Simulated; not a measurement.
**How Zn(0001) screens a field**

Aim: image plane and induced charge of Zn(0001).

Method: plane-wave DFT, PBE, built-in PAW.

This is a report of a sequence of runs, with most program output left out.

### 1. The starting structure

The cell holds 5 atoms: 5 Zn. Cell: a = 2.660 Å, b = 2.660 Å, c = 27.874 Å, α = 90.0°, β = 90.0°, γ = 60.0°. Vacuum lies along c.

### 2. Single point, field 0

A sawtooth potential applies the field, turning back in the middle of the vacuum. With the dipole correction the typed value is the field outside the slab. The induced dipole is small, so the SCF threshold is tight.

The input, input.yaml:

```yaml
crystal:
  lattice:
    - [2.66, 0.0, 0.0]
    - [1.33, 2.3036275741, 0.0]
    - [0.0, 0.0, 27.87392]
  atoms:
    - { symbol: Zn, position: [0.0, 0.0, 0.322882465] }
    - { symbol: Zn, position: [0.6666666667, 0.6666666667, 0.4114412325] }
    - { symbol: Zn, position: [0.0, 0.0, 0.5] }
    - { symbol: Zn, position: [0.6666666667, 0.6666666667, 0.5885587675] }
    - { symbol: Zn, position: [0.0, 0.0, 0.677117535] }
kpoints:
  mp_grid: { grid: [24, 24, 1] }
hamiltonian:
  xc: pbe
scf:
  occupations: { method: fermi_dirac, width: 0.1 }
  convergence: { dr2_threshold: 1.0e-10 }
efield:
  axis: 3
  dipole_correction: true
  ramp_position: 0.97
  ramp_width: 0.06
  amplitude: 0
output:
  forces: true
  write_potential: true
  write_density: true
  volumetric_format: npy
```

Command:

```console
$ dft run input.yaml --threads 4 --pin off --max-ram 6144MiB --backend cpu --events-out ev --progress --plain --runs-dir out
```

Wall time 14 s (4 threads of Arm Neoverse V2, shared host); peak memory 0.6 GiB; 54 s of CPU time.

This step gave:

* energy at zero smearing: -16594.9065 eV
* work function, upper face: 4.031 eV
* dipole along the normal: 7.02e-8 e·Å

Running mean over 2.468 Å of the planar mean; the ramp of the sawtooth is left out. The electron's electrostatic potential energy less the Fermi level by z:

| z (Å) | electron's electrostatic potential energy less the Fermi level (eV) |
| --- | --- |
| 3.5 | 4.03 |
| 4.0 | 4.03 |
| 4.5 | 4.03 |
| 5.0 | 4.03 |
| 5.5 | 4.01 |
| 6.0 | 3.96 |
| 6.5 | 3.77 |
| 7.0 | 3.04 |
| 7.5 | 0.613 |
| 8.0 | -2.98 |
| 8.5 | -5.51 |
| 9.0 | -6.28 |
| 9.5 | -6.43 |
| 10.0 | -6.48 |
| 10.5 | -6.53 |
| 11.0 | -6.55 |
| 11.5 | -6.55 |
| 12.0 | -6.56 |
| 12.5 | -6.57 |
| 13.0 | -6.58 |
| 13.5 | -6.58 |
| 14.0 | -6.58 |
| 14.5 | -6.58 |
| 15.0 | -6.58 |
| 15.5 | -6.57 |
| 16.0 | -6.55 |
| 16.5 | -6.55 |
| 17.0 | -6.55 |
| 17.5 | -6.52 |
| 18.0 | -6.47 |
| 18.5 | -6.41 |
| 19.0 | -6.18 |
| 19.5 | -5.07 |
| 20.0 | -2.09 |
| 20.5 | 1.41 |
| 21.0 | 3.33 |
| 21.5 | 3.84 |
| 22.0 | 3.98 |
| 22.5 | 4.02 |
| 23.0 | 4.03 |
| 23.5 | 4.03 |
| 24.0 | 4.03 |
| 24.5 | 4.03 |

Force by atom:

| atom | x (eV/Å) | y (eV/Å) | z (eV/Å) | size |
| --- | --- | --- | --- | --- |
| Zn1 | 0.0000 | 0.0000 | -0.0049 | 0.0049 |
| Zn2 | 0.0000 | 0.0000 | 0.0805 | 0.0805 |
| Zn3 | 0.0000 | 0.0000 | 0.0000 | 0.0000 |
| Zn4 | 0.0000 | 0.0000 | -0.0805 | 0.0805 |
| Zn5 | 0.0000 | 0.0000 | 0.0049 | 0.0049 |

The work function of the upper face is 4.03 eV.

### 3. Atoms held, field 0.05 V/Å

input.yaml, as its differences from that of step 2:

```diff
@@ -23,3 +23,3 @@
   ramp_width: 0.06
-  amplitude: 0
+  amplitude: 0.05
 output:
```

The job ended after 16 s (4 threads; peak memory 0.58 GiB; 65 s of CPU time).

The dipole is 0.0219 e·Å.

### 4. Single point, field -0.05 V/Å

input.yaml, as its differences from that of step 3:

```diff
@@ -23,3 +23,3 @@
   ramp_width: 0.06
-  amplitude: 0.05
+  amplitude: -0.05
 output:
```

Elapsed: 16 s, on 4 threads; peak memory 0.58 GiB; 64 s of CPU time.

The dipole is -0.0219 e·Å.

### 5. Atoms held, field 0.1 V/Å

input.yaml, as its differences from that of step 4:

```diff
@@ -23,3 +23,3 @@
   ramp_width: 0.06
-  amplitude: -0.05
+  amplitude: 0.1
 output:
```

Elapsed: 17 s, on 4 threads; peak memory 0.59 GiB; 65 s of CPU time.

The dipole is 0.0438 e·Å.

### 6. Atoms held, field -0.1 V/Å

input.yaml, as its differences from that of step 5:

```diff
@@ -23,3 +23,3 @@
   ramp_width: 0.06
-  amplitude: 0.1
+  amplitude: -0.1
 output:
```

The job ended after 16 s (4 threads; peak memory 0.59 GiB).

The dipole is -0.0438 e·Å.

### 7. Atoms held, field 0.2 V/Å

input.yaml, as its differences from that of step 6:

```diff
@@ -23,3 +23,3 @@
   ramp_width: 0.06
-  amplitude: -0.1
+  amplitude: 0.2
 output:
```

Elapsed: 17 s, on 4 threads; peak memory 0.59 GiB.

The dipole is 0.0876 e·Å.

### 8. Atoms held, field -0.2 V/Å

input.yaml, as its differences from that of step 7:

```diff
@@ -23,3 +23,3 @@
   ramp_width: 0.06
-  amplitude: 0.2
+  amplitude: -0.2
 output:
```

Run time: 16 s. Hardware: 4 threads; peak memory 0.59 GiB.

The dipole is -0.0876 e·Å.

### 9. Single point, field 0.4 V/Å

input.yaml, as its differences from that of step 8:

```diff
@@ -23,3 +23,3 @@
   ramp_width: 0.06
-  amplitude: -0.2
+  amplitude: 0.4
 output:
@@ -29 +29,2 @@
   volumetric_format: npy
+  elf: true
```

Wall time 17 s (4 threads); peak memory 0.59 GiB.

Running mean over 2.468 Å of the planar mean, with the applied field; the ramp of the sawtooth is left out. Table of electron's electrostatic potential energy less the Fermi level by z:

| z (Å) | electron's electrostatic potential energy less the Fermi level (eV) |
| --- | --- |
| 3.5 | 2.47 |
| 4.0 | 2.67 |
| 4.5 | 2.86 |
| 5.0 | 3.06 |
| 5.5 | 3.24 |
| 6.0 | 3.37 |
| 6.5 | 3.36 |
| 7.0 | 2.78 |
| 7.5 | 0.465 |
| 8.0 | -3.06 |
| 8.5 | -5.54 |
| 9.0 | -6.29 |
| 9.5 | -6.44 |
| 10.0 | -6.49 |
| 10.5 | -6.53 |
| 11.0 | -6.55 |
| 11.5 | -6.55 |
| 12.0 | -6.56 |
| 12.5 | -6.58 |
| 13.0 | -6.58 |
| 13.5 | -6.58 |
| 14.0 | -6.58 |
| 14.5 | -6.58 |
| 15.0 | -6.58 |
| 15.5 | -6.57 |
| 16.0 | -6.55 |
| 16.5 | -6.55 |
| 17.0 | -6.54 |
| 17.5 | -6.51 |
| 18.0 | -6.46 |
| 18.5 | -6.40 |
| 19.0 | -6.16 |
| 19.5 | -5.02 |
| 20.0 | -1.99 |
| 20.5 | 1.60 |
| 21.0 | 3.65 |
| 21.5 | 4.33 |
| 22.0 | 4.65 |
| 22.5 | 4.88 |
| 23.0 | 5.09 |
| 23.5 | 5.29 |
| 24.0 | 5.49 |
| 24.5 | 5.69 |

The dipole is 0.175 e·Å.

### 10. The response

This step: plane-wave DFT, PBE, built-in PAW; screening of a field by a metal slab.

The dipoles give the slope, and the difference of two potentials shows where the field is screened.

Numbers from this step:

- equivalent conductor thickness p/(ε₀AE): 12.93 Å
- distance between the outer atoms: 9.874 Å
- inner field over outer field: 0.003183
- image plane, upper face: 1.609 Å
- induced electrons on the upper face over ε₀E: -0.9877
- image plane, lower face: 1.609 Å
- induced electrons on the lower face over ε₀E: 0.9877

Dipole of the cell against applied field:

| applied field (V/Å) | dipole of the cell (e·Å) |
| --- | --- |
| -0.200 | -0.0876 |
| -0.100 | -0.0438 |
| -0.050 | -0.0219 |
| 0.000 | 0 |
| 0.050 | 0.0219 |
| 0.100 | 0.0438 |
| 0.200 | 0.0876 |
| 0.400 | 0.175 |

Local field over the applied field, running mean. From the potentials at -0.05 and 0.05 V/Å; running mean over 2.468 Å. The local field over applied field by z:

| z (Å) | local field over applied field |
| --- | --- |
| 4.5 | 0.995 |
| 5.0 | 0.988 |
| 5.5 | 0.969 |
| 6.0 | 0.926 |
| 6.5 | 0.837 |
| 7.0 | 0.684 |
| 7.5 | 0.490 |
| 8.0 | 0.304 |
| 8.5 | 0.152 |
| 9.0 | 0.0507 |
| 9.5 | 0.00811 |
| 10.0 | 0.00634 |
| 10.5 | 0.0109 |
| 11.0 | 0.00854 |
| 11.5 | 0.00165 |
| 12.0 | 6.5e-4 |
| 12.5 | 0.00392 |
| 13.0 | 0.00483 |
| 13.5 | 0.00237 |
| 14.0 | 7.4e-4 |
| 14.5 | 0.00319 |
| 15.0 | 0.00495 |
| 15.5 | 0.00315 |
| 16.0 | 1.8e-4 |
| 16.5 | 0.00314 |
| 17.0 | 0.0100 |
| 17.5 | 0.0102 |
| 18.0 | 0.00493 |
| 18.5 | 0.0138 |
| 19.0 | 0.0710 |
| 19.5 | 0.186 |
| 20.0 | 0.348 |
| 20.5 | 0.540 |
| 21.0 | 0.728 |
| 21.5 | 0.865 |
| 22.0 | 0.940 |
| 22.5 | 0.975 |
| 23.0 | 0.990 |
| 23.5 | 0.996 |

Electrons, planar mean, per unit field. Induced electron density against z:

z (Å), induced electron density (e/Å³ per V/Å) and a bar from the least value:
```
      4.5    0.00002 ###############
      5.0    0.00006 ################
      5.5    0.00015 ################
      6.0    0.00038 #################
      6.5    0.00089 ###################
      7.0    0.00191 #######################
      7.5    0.00333 #############################
      8.0    0.00365 ##############################
      8.5    0.00109 ####################
      9.0   -0.00047 #############
      9.5   -0.00051 #############
     10.0    0.00034 #################
     10.5    0.00041 #################
     11.0   -0.00019 ###############
     11.5   -0.00019 ###############
     12.0    0.00005 ###############
     12.5    0.00025 ################
     13.0   -0.00009 ###############
     13.5   -0.00017 ###############
     14.0    0.00001 ###############
     14.5    0.00022 ################
     15.0   -0.00001 ###############
     15.5   -0.00026 ##############
     16.0    0.00005 ################
     16.5    0.00020 ################
     17.0    0.00009 ################
     17.5   -0.00051 #############
     18.0   -0.00012 ###############
     18.5    0.00056 ##################
     19.0    0.00036 #################
     19.5   -0.00189 ########
     20.0   -0.00380 
     20.5   -0.00299 ###
     21.0   -0.00160 #########
     21.5   -0.00072 ############
     22.0   -0.00030 ##############
     22.5   -0.00012 ###############
     23.0   -0.00005 ###############
     23.5   -0.00002 ###############
```

By hand: between -0.05 and 0.05 V/Å the dipole changes by 0.04380 e·Å, a slope of 0.4380 e·Å²/V. A perfect conductor of thickness t has p = ε₀AEt, so t = 180.95 × 0.4380 / 6.128 = 12.93 Å (e/ε₀ = 180.95 V·Å, A in Å²). Less the 9.87 Å between the outer atoms, and halved, that puts each image plane 1.53 Å out.

The induced dipole is that of a conductor 12.93 Å thick.

### 11. A changed input

This step: plane-wave DFT, PBE, built-in PAW.

A run with a changed input: it repeats the earlier run at 0.05 V/Å with basis.ecutwfc to 250 eV.

input.yaml, as its differences from that of step 9:

```diff
@@ -23,3 +23,3 @@
   ramp_width: 0.06
-  amplitude: 0.4
+  amplitude: 0.05
 output:
@@ -29,2 +29,3 @@
   volumetric_format: npy
-  elf: true
+basis:
+  ecutwfc: "250 eV"
```

Run time: 7 s. Hardware: 4 threads; peak memory 0.41 GiB.

| quantity | this run | earlier run | difference |
| --- | --- | --- | --- |
| dipole along the normal (e·Å) | 0.02194 | 0.02190 | 3.8e-5 |

The dipole moves by under 0.5 % or 5e-5 e·Å.

With this change the program also warns of density in the ramp of the sawtooth; these numbers are not the system's.

### 12. The same run with other settings

An input spoilt on purpose, to show how the run answers: it repeats the earlier run at 0.05 V/Å with efield.amplitude from 0.05 to 3.0, and scf.max_iter set to 50.

input.yaml, as its differences from that of step 11:

```diff
@@ -18,2 +18,3 @@
   convergence: { dr2_threshold: 1.0e-10 }
+  max_iter: 50
 efield:
@@ -23,3 +24,3 @@
   ramp_width: 0.06
-  amplitude: 0.05
+  amplitude: 3.0
 output:
@@ -29,3 +30 @@
   volumetric_format: npy
-basis:
-  ecutwfc: "250 eV"
```

Elapsed: 20 s, on 4 threads; peak memory 0.58 GiB.

| quantity | this run | earlier run | difference |
| --- | --- | --- | --- |
| dipole along the normal (e·Å) | 1.343 | 0.02190 | 1.3 |

The applied field differs between the two, so the dipoles differ in any case.

In so strong a field the program warns of density in the ramp of the sawtooth; these numbers are not the system's.

### 13. What came out

```
work function                                : 4.03 eV
image plane, upper face                      : 1.61 Å
induced electrons on the upper face over ε₀E : -0.988
equivalent conductor thickness p/(ε₀AE)      : 12.9 Å
inner field over outer field                 : 0.00318
```

The induced charge has its centre 1.61 Å outside the outermost atoms; this is the plane from which a capacitor's gap or an image potential counts. The equivalent conductor thickness exceeds the distance between the outer atoms by 3.06 Å, about the sum of the two image-plane distances. In the middle of the slab the field is screened to under 0.5 % of its outer value. The atoms are held at bulk positions with the tabulated experimental lattice constant.

[Logs are printed without paths, hosts, clocks, repeated set-up lines and the standing remarks that a program may print on its own settings, such as how far it seeks lower states.]

[Hosts, paths, dates, database ids (printed as entryN), source tags and the programs' standing remarks are cut or masked in the printed files.]

[Maps of the electrostatic potential energy from the program leave out the sawtooth potential of an applied field or a dipole correction, so their vacuum need not be flat; planar profiles and work functions include it.]
